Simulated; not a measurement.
# Quasiparticle gap of SbAs (honeycomb multilayer), part 2 of 2

How far does one-shot GW move the PBE gap of SbAs (honeycomb multilayer)?

PBE, then G0W0 on it, plane waves, PAW. Known limits of the many-body steps: finite bands, screening cutoff and k mesh; no spin-orbit coupling in G0W0; screening cutoff under 40 eV in some runs.

So far. Step 3 (Bands along the symmetry lines): Over mesh and path the gap is 1.051 eV, from k = Γ to k = (0.000, 0.333, 0.000). The least direct gap found is 1.477 eV, at k = (0.250, 0.000, 0.000). The program's warnings for this run: xc potential rough in thin density.

**4. The quasiparticle correction**

G0W0 replaces the xc potential by a self-energy built once from the orbitals of the start. Levels are corrected in the window of bands that the input names, at points of the mesh.

This step: G0W0 on PBE, plane waves, PAW; PAW set soft_1.

File input.yaml:

```yaml
crystal:
  lattice:
    - [3.8319398262, 0.0, 0.0]
    - [-1.9159699131, 3.3185572352, 0.0]
    - [0.0, 0.0, 37.0]
  atoms:
    - { symbol: As, position: [0.3333333333, 0.6666666667, 0.4474723202] }
    - { symbol: Sb, position: [0.6666666667, 0.3333333333, 0.4064877876] }
    - { symbol: As, position: [0.6666666667, 0.3333333333, 0.5935122124] }
    - { symbol: Sb, position: [0.3333333333, 0.6666666667, 0.5525328029] }
  periodic: [true, true, false]
kpoints:
  mp_grid: { grid: [6, 6, 1] }
hamiltonian:
  xc: pbe
  pseudopotentials: { kind: paw, paw: { folder: soft_1 } }
scf:
  occupations: { method: fixed }
  convergence: { dr2_threshold: 1.0e-10 }
gw:
  n_empty_bands: 559
  ecut_chi: 65.0
  qp_bands: [v2, c2]
  qp_kpoints: band_edges
  screening: { model: contour_deformation }
```

The run is started by

```sh
dft run input.yaml --threads 4 --pin off --max-ram 17510MiB --backend cpu --events-out ev --progress --plain --runs-dir out
```

Numbers of over 12 decimals in the logs are rounded to 6 here.

The log of the run:

```text
[...]
Crystal: 4 atoms, lattice volume = 470.511 Å³
Basis set: ecut = 420 eV, 9147 PW (Γ)
Bands: 36, of which v1, the nominal top of the filled ones, is band 30 counted from 1 (29 counted from 0)
Symmetry: 6 space group operations
[...]
k-points: 7 of 36 (time reversal used)
[...]
SCF iter  15: F=-22681.185622 eV  HF=-22681.185622 eV  |F-HF|=2.11e-10  |Δ(HF+E_count)|=  6.91e-11  Δρ=3.43e-8  dr2=2.20e-11  ethr=1.00e-12  ⟨swp⟩=16.0  Hψ=1313  notcnv=0
SCF 1 converged in 15 iterations: F = -22681.185622 eV  dr2 = 2.20e-11
[...]
G₀W₀ screening: q 1/7
[... further progress lines ...]
SCF converged after 15 iterations
Free energy (F): -22681.185622 eV
[...]
Internal energy: -22681.185622 eV  (E = F + TS)
E sigma→0 (E₀):  -22681.185622 eV
Fermi energy:    -4.972510 eV
[...]
--- Band table (eV; the first three rows and the last of 7) ---
  k-point 0: bands = [... 26 lower, -5.1841, -5.1627, -4.9725, -4.9725, -3.4259, -2.9185, -1.8657, -1.8657, ... 2 higher]
  k-point 1: bands = [... 26 lower, -6.1036, -5.7685, -5.5581, -5.0550, -3.1269, -2.7900, -1.5740 (-1.5740°), -1.3855 (-1.3855°), ... 2 higher]
  k-point 2: bands = [... 26 lower, -6.5629, -6.3536, -6.2529, -5.6005, -3.9214, -3.3262, -1.9004, -1.2488, ... 2 higher]
  k-point 6: bands = [... 26 lower, -7.5006, -7.1107, -6.9029, -6.5619, -3.7079, -3.1988, -1.6622, -1.5318, ... 2 higher]
  ° read free of the cell's end (the report's vacuum.weakly_bound_levels)
--- G₀W₀: contour deformation, 7 samples at zero and on the imaginary axis and 1 off it, 36 q-points, 559 empty bands' worth ---
  eigenvalues of the whole cell's RPA ε∞ on this k-mesh (on a slab, of 1 + 4πα/V) = 1.2288, 5.1885, 5.1885; static W/v taken at q = 0 is 0.372642
  gw.qp_kpoints: band_edges: 6 of 7 stored k-points solved, in 1 pass; an edge of the gap read off the rows below is read off those points alone
    valence top: of the k-points left out ik 5 came nearest to being solved in a further pass, in band 30 (counted from 1, as in the quasiparticle table): it holds the edge there only if its correction is more favourable than any solved in that band by at least 1.042 eV; those differ by 0.121 eV
    conduction bottom: of the k-points left out ik 5 came nearest to being solved in a further pass, in band 31 (counted from 1, as in the quasiparticle table): it holds the edge there only if its correction is more favourable than any solved in that band by at least 0.751 eV; those differ by 0.228 eV
    ik  band        ε_KS         Σx   Σc(E_QP)       V_xc       Z   E_QP_lin       E_QP  E_QP is
     0    29     -4.9725   -15.6636     0.9015   -14.4369  0.7301    -5.3005    -5.2977  root
     0    30     -4.9725   -15.6636     0.9015   -14.4369  0.7301    -5.3005    -5.2977  root
     0    31     -3.4259    -9.4110    -3.3005   -13.1632  0.7506    -2.9684    -2.9741  root
     0    32     -2.9185    -9.6439    -3.5200   -13.6602  0.7414    -2.4140    -2.4222  root
     1    29     -5.5581   -15.4726     1.0952   -14.0149  0.7247    -5.9247    -5.9205  root
     1    30     -5.0550   -14.0114     1.0057   -12.5697  0.7242    -5.4966    -5.4909  root
     1    31     -3.1269    -8.8138    -3.2978   -12.4969  0.7383    -2.7369    -2.7417  root
     1    32     -2.7900    -8.7585    -3.4098   -12.5695  0.7345    -2.3831    -2.3887  root
     2    29     -6.2529   -14.4456     1.4932   -12.4770  0.7083    -6.7392    -6.7283  root
     2    30     -5.6005   -14.5982     1.0712   -13.1345  0.7190    -5.9985    -5.9931  root
     2    31     -3.9214    -7.9297    -2.9615   -11.1387  0.7465    -3.6724    -3.6739  root
     2    32     -3.3262    -8.2917    -3.1293   -11.7176  0.7371    -3.0268    -3.0296  root
     3    29     -6.6623   -15.5067     1.6002   -13.4815  0.7107    -7.0945    -7.0873  root
     3    30     -6.3736   -14.3535     1.4144   -12.4931  0.7047    -6.8282    -6.8195  root
     3    31     -3.5215    -8.2835    -3.2154   -11.8013  0.7415    -3.2164    -3.2190  root
     3    32     -3.2024    -8.0926    -3.2270   -11.6054  0.7357    -2.9140    -2.9166  root
     4    29     -6.0008   -14.1391     1.4288   -12.2234  0.6991    -6.4926    -6.4877  root
     4    30     -5.1731   -14.6988     1.0345   -13.2617  0.7230    -5.5804    -5.5756  root
     4    31     -2.8813    -8.2119    -3.2020   -11.7165  0.7350    -2.5757    -2.5787  root
     4    32     -2.4084    -8.4854    -3.3986   -12.2461  0.7237    -2.0412    -2.0463  root
     6    29     -6.9029   -14.9523     1.7399   -12.7367  0.6937    -7.3855    -7.3786  root
     6    30     -6.5619   -14.9830     1.5490   -12.9947  0.7047    -7.0083    -7.0012  root
     6    31     -3.7079    -7.1414    -3.0446   -10.4093  0.7411    -3.4832    -3.4845  root
     6    32     -3.1988    -7.5360    -3.2071   -11.0259  0.7322    -2.9132    -2.9159  root
```

The job ended after 17 min (4 threads of Arm Neoverse N1, shared host; peak memory 7.1 GiB; 67 min of CPU time).

Numbers from this step:

| Quantity | Value |
| --- | --- |
| bands summed | 589 |
| plane waves in the screening matrix | 595 |
| q-points in the mesh | 36 |
| G0W0 gap over the corrected points | 1.624 eV |
| k of the valence top | 0, 0, 0 |
| k of the conduction bottom | 0, 0.3333, 0 |
| starting gap on the mesh | 1.051 eV |
| Z at the valence top | 0.7301 |
| Z at the conduction bottom | 0.7465 |
| least direct G0W0 gap over the corrected points | 2.319 eV |

Over 6 of 7 irreducible mesh points the G0W0 gap is 1.624 eV, from k = Γ to k = (0.000, 0.333, 0.000). The PBE gap of this run on the mesh is 1.051 eV. The two states that bound the G0W0 gap lie that far apart at the start, so the correction of the gap is 1.624 − 1.051 = +0.573 eV. The program's warnings for this run: metallic iterate.

Labels follow the order of the start: v1 is the top filled band, c1 the lowest empty one; levels that stay degenerate share a row, the window can cut a multiplet, doubted levels are not marked in this list, bands outside the window were not corrected, and the list may be a part of the corrected levels. The levels before and after the correction (eV, zero at the valence-band top of each column):

```
           conduction bottom  valence top
Kohn-Sham               1.05         0.00
     G0W0               1.62         0.00
```

```
                    level  occupation  energy (eV)
Kohn-Sham         Γ v2-v1           2        0.000
Kohn-Sham            Γ c1           0        1.547
Kohn-Sham            Γ c2           0        2.054
Kohn-Sham  (0 0.333 0) v2           2       -1.280
Kohn-Sham  (0 0.333 0) v1           2       -0.628
Kohn-Sham  (0 0.333 0) c1           0        1.051
Kohn-Sham  (0 0.333 0) c2           0        1.646
     G0W0         Γ v2-v1           2        0.000
     G0W0            Γ c1           0        2.324
     G0W0            Γ c2           0        2.875
     G0W0  (0 0.333 0) v2           2       -1.431
     G0W0  (0 0.333 0) v1           2       -0.695
     G0W0  (0 0.333 0) c1           0        1.624
     G0W0  (0 0.333 0) c2           0        2.268
```

The parts of the quasiparticle energy for the two states that bound the G0W0 gap, in eV on the run's own scale (QP = start + Σx + Σc − Vxc, with Σc at the quasiparticle energy):

```
             edge                      k  band   start       Σx      Σc      Vxc      Z      QP
      valence top                      Γ    29  −4.973  −15.664   0.901  −14.437  0.730  −5.298
conduction bottom  (0.000, 0.333, 0.000)    31  −3.921   −7.930  −2.962  −11.139  0.747  −3.674
```

**5. Spin-orbit coupling**

This run has two-component orbitals with spin-orbit coupling.

This step: DFT, PBE with spin-orbit coupling, plane waves, PAW; PAW set soft_1.

File input.yaml:

```yaml
crystal:
  lattice:
    - [3.8319398262, 0.0, 0.0]
    - [-1.9159699131, 3.3185572352, 0.0]
    - [0.0, 0.0, 37.0]
  atoms:
    - { symbol: As, position: [0.3333333333, 0.6666666667, 0.4474723202] }
    - { symbol: Sb, position: [0.6666666667, 0.3333333333, 0.4064877876] }
    - { symbol: As, position: [0.6666666667, 0.3333333333, 0.5935122124] }
    - { symbol: Sb, position: [0.3333333333, 0.6666666667, 0.5525328029] }
  periodic: [true, true, false]
kpoints:
  mp_grid: { grid: [6, 6, 1] }
  band_path:
    path:
      - [0.0, 0.0, 0.0]
      - [0.5, 0.0, 0.0]
      - [0.3333333333, 0.3333333333, 0.0]
      - [0.0, 0.3333333333, 0.0]
      - [0.25, 0.0, 0.0]
    npoints: 1
hamiltonian:
  xc: pbe
  pseudopotentials: { kind: paw_fr, paw: { folder: soft_1 } }
scf:
  occupations: { method: fermi_dirac, width: 0.02 }
  n_extra_bands: 10
magnetization:
  noncollinear: true
  spin_orbit: true
output:
  eigenvalues: true
  forces: true
  stress: true
```

The log of the run:

```text
[...]
non-collinear run that drives no moment, with spin-orbit: no starting moment large enough to seed its density (crystal.atoms[].spin), no starting occupations that ask for one, no magnetisation constraint and no magnetic field, so the semilocal B_xc is pinned to zero
Crystal: 4 atoms, lattice volume = 470.511 Å³
Basis set: ecut = 420 eV, 9147 PW (Γ), exchange–correlation on 54×54×500 points (8 copies of the dense FFT grid, shifted against one another)
Bands: 70, of which v1, the nominal top of the filled ones, is band 60 counted from 1 (59 counted from 0)
Symmetry: 6 space group operations + 6 with time reversal
[...]
k-points: 7 of 36 (time reversal used)
Projection manifold: j_resolved (fully-relativistic pseudo-atomic orbitals)
[...]
SCF iter   1: F=—  HF=-22686.467186 eV  |F-HF|=—  |Δ(HF+E_count)|=         —  Δρ=1.24e-2  dr2=1.50e0  dr2_m=0.00e0 (ungated)  ethr=2.43e-3  |M|=0.00e0 ∫|m|=0.00e0 μB  |m|>n=0.0e0 m-floor=0.0e0 τ_xc=0.0e0  β_m=0.30  ⟨swp⟩=1.3  Hψ=3159  notcnv=0
[...]
spin=Noncollinear: Resta preconditioning applied to the charge; magnetization (m_x, m_y, m_z) channels mix plain (no charge-response kernel on spin).
SCF iter   2: F=—  HF=-22686.333322 eV  |F-HF|=—  |Δ(HF+E_count)|=   1.34e-1  Δρ=8.08e-3  dr2=6.48e-1  dr2_m=0.00e0 (ungated)  ethr=2.43e-3  |M|=0.00e0 ∫|m|=0.00e0 μB  |m|>n=0.0e0 m-floor=0.0e0 τ_xc=0.0e0  β_m=0.30  ⟨swp⟩=3.6  Hψ=1257  notcnv=0  defer=22
[...]
SCF iter  10: F=-22686.255880 eV  HF=-22686.255880 eV  |F-HF|=1.81e-8  |Δ(HF+E_count)|=   5.62e-7  Δρ=1.54e-6  dr2=1.49e-8  dr2_m=0.00e0 (ungated)  ethr=1.67e-10  |M|=0.00e0 ∫|m|=0.00e0 μB  |m|>n=0.0e0 m-floor=0.0e0 τ_xc=0.0e0  ⟨swp⟩=17.1  Hψ=3044  notcnv=0
SCF 1 converged in 10 iterations: F = -22686.255880 eV  dr2 = 1.49e-8
[...]
SCF converged after 10 iterations
Magnetization: |M| = 0.0000 μB,  M = (+0.0000, +0.0000, +0.0000) μB
Absolute magnetization: 0.0000 μB (∫|m|)
  site 0: m = (+0.0000, +0.0000, +0.0000) μB, |m| = 0.0000 μB  (R = 1.11 Å)
  site 1: m = (+0.0000, +0.0000, +0.0000) μB, |m| = 0.0000 μB  (R = 1.11 Å)
  site 2: m = (+0.0000, +0.0000, +0.0000) μB, |m| = 0.0000 μB  (R = 1.11 Å)
  site 3: m = (+0.0000, +0.0000, +0.0000) μB, |m| = 0.0000 μB  (R = 1.11 Å)
Free energy (F): -22686.255880 eV
[...]
Internal energy: -22686.255880 eV  (E = F + TS)
E sigma→0 (E₀):  -22686.255880 eV
Fermi energy:    -4.385939 eV
[...]
--- Forces (eV/Å), atoms counted from 1 ---
  atom   1  As     0.00000000     0.00000000    -0.04986942
  atom   2  Sb     0.00000000     0.00000000    -0.06756966
  atom   3  As     0.00000000     0.00000000     0.05166053
  atom   4  Sb     0.00000000     0.00000000     0.06577733
  max |Σ_I F_I| component: 1.23e-6 eV/Å
--- 2D stress c σ (N/m, compression-positive) ---
        1.435097       0.000000       0.000000
        0.000000       1.435097       0.000000
        0.000000       0.000000       0.000000
  P = ½ c Tr σ = 1.4351 N/m
--- Band table (eV; the first three rows and the last of 7) ---
  k-point 0: bands = [... 56 lower, -4.9709, -4.9709, -4.8032, -4.8032, -3.4441, -3.4441, -2.9622, -2.9622, ... 6 higher]
  k-point 1: bands = [... 56 lower, -5.5596, -5.5586, -5.0443, -5.0007, -3.1569, -3.1260, -2.8327, -2.7919, ... 6 higher]
  k-point 2: bands = [... 56 lower, -6.1890, -6.1621, -5.6188, -5.5419, -3.9455, -3.8894, -3.3650, -3.2917, ... 6 higher]
  k-point 6: bands = [... 56 lower, -6.9505, -6.8547, -6.6021, -6.5106, -3.7282, -3.6827, -3.2188, -3.1769, ... 6 higher]
  ° read free of the cell's end (the report's vacuum.weakly_bound_levels)
```

The job ended after 53 s (4 threads; peak memory 2.5 GiB; 3.5 min of CPU time).

This step gave:

```
gap                             : 0.8578 eV
valence top at                  : Γ
conduction bottom at            : k = (0.000, 0.333, 0.000)
least direct gap                : 1.359 eV
cell height                     : 37 Å
thickness between outer atoms   : 6.920 Å
ionisation potential (top face) : 5.069 eV
electron affinity (top face)    : 4.211 eV
```

Over mesh and listed points the gap is 0.858 eV, from k = Γ to k = (0.000, 0.333, 0.000). The least direct gap found is 1.359 eV, at k = Γ. PBE+SOC against PBE: 0.858 − 1.051 = −0.193 eV, with the same mesh, set of files (read in its fully relativistic form for the spin-orbit run) and cutoff, and both edges at the same k points. The spin-orbit run sees mesh and listed points alone, so its gap is an upper bound: the coupling can move an edge off these points, the more so as this crystal has no centre of inversion, and the change over the zone, its sign included where it is small, is not known.

**6. Side by side**

Each gap is the least one over the points named; times are wall times on shared hosts, not benchmarks. A G0W0 time includes the run's own self-consistent start. Runs with listed points see these and the mesh alone, so an edge that moves elsewhere is missed. Rows marked * are further runs, not shown as steps, whose inputs differ from the G0W0 step on the same start in the columns given; solver thresholds can differ too.

```
    level   mesh       files, cutoff  bands summed, screening                          points  gap (eV)  valence top      conduction bottom  least direct gap (eV)     time
      PBE  6×6×1  soft_1 PAW, 420 eV                        -                   mesh and path     1.051            Γ  (0.000, 0.333, 0.000)                  1.477     17 s
  PBE+SOC  6×6×1  soft_1 PAW, 420 eV                        -          mesh and listed points     0.858            Γ  (0.000, 0.333, 0.000)                  1.359     53 s
G0W0@PBE*  6×6×1  soft_1 PAW, 420 eV               260, 36 eV  6 of 7 irreducible mesh points     1.455            Γ  (0.000, 0.333, 0.000)                  2.209  3.4 min
 G0W0@PBE  6×6×1  soft_1 PAW, 420 eV               589, 65 eV  6 of 7 irreducible mesh points     1.624            Γ  (0.000, 0.333, 0.000)                  2.319   17 min
```

**7. Summary of results**

```yaml
pbe_gap_over_mesh_and_path: 1.051 eV, from k = Γ to k = (0.000, 0.333, 0.000)
g0w0_pbe_gap_over_6_of_7_irreducible_mesh_points: 1.624 eV, from k = Γ to k = (0.000, 0.333, 0.000)
pbe_soc_gap_over_mesh_and_listed_points: 0.858 eV
gw_settings: 6×6×1 mesh, 559 empty bands, screening to 65 eV, PAW set soft_1 files
known_limits: finite bands, screening cutoff and k mesh; no spin-orbit coupling in G0W0; screening cutoff under 40 eV in some runs
```

**Reading.** Over 6 of 7 irreducible mesh points the G0W0 gap is 1.624 eV, from k = Γ to k = (0.000, 0.333, 0.000). The PBE gap of this run on the mesh is 1.051 eV. The two states that bound the G0W0 gap lie that far apart at the start, so the correction of the gap is 1.624 − 1.051 = +0.573 eV. The valence state moves by −5.298 − (−4.973) = −0.325 eV and the conduction state by −3.674 − (−3.921) = +0.247 eV, on the run's own scale; with 260 bands the edge states move by +0.024 and +0.429 eV, so the split between the edges depends on the bands and cutoff. Both edges that PBE shows over mesh and path lie at k points where levels were corrected. Levels at other points were not corrected, so a lower G0W0 gap elsewhere in the zone is not ruled out. From 260 bands and 36 eV to 589 bands and 65 eV the gap moves by 1.624 − 1.455 = +0.169 eV; bands and screening cutoff rise together, so their parts are not told apart. Two runs can't test a law of convergence, so the limit is not known. PBE+SOC against PBE: 0.858 − 1.051 = −0.193 eV, with the same mesh, set of files (read in its fully relativistic form for the spin-orbit run) and cutoff, and both edges at the same k points. The spin-orbit run sees mesh and listed points alone, so its gap is an upper bound: the coupling can move an edge off these points, the more so as this crystal has no centre of inversion, and the change over the zone, its sign included where it is small, is not known. What spin-orbit coupling does to the G0W0 levels was not computed, so no sum with the G0W0 gap is formed. For the G0W0 step: the program's warnings for this run: metallic iterate. For the further run with 260 bands on the 6×6×1 mesh, the program warns: metallic iterate. The G0W0 runs are scalar-relativistic. No pair of G0W0 runs that differ in the mesh alone is shown (6×6×1 is a supercell whose nearest images lie 23 Å apart), so the error from the mesh is not known here. G0W0 is shown with one set of atomic data (soft_1 PAW), so the error from the files is not known here. A screening cutoff under 40 eV is crude: G0W0@PBE with 260 bands at 36 eV.

[Paths, hosts, dates, memory and timing lines, banners, echoed tables and standing remarks are left out of the program output.]

[Logs are printed without paths, hosts, clocks, repeated set-up lines and the standing remarks that a program may print on its own settings, such as how far it seeks lower states.]

[Runs of the session that timed out or met a known fault of the program may be left out.]

[Cells called generated may have been cut or substituted from an entry of the Crystallography Open Database or the Materials Project.]

[Hosts, paths, dates, database ids (printed as entryN), source tags and the programs' standing remarks are cut or masked in the printed files.]
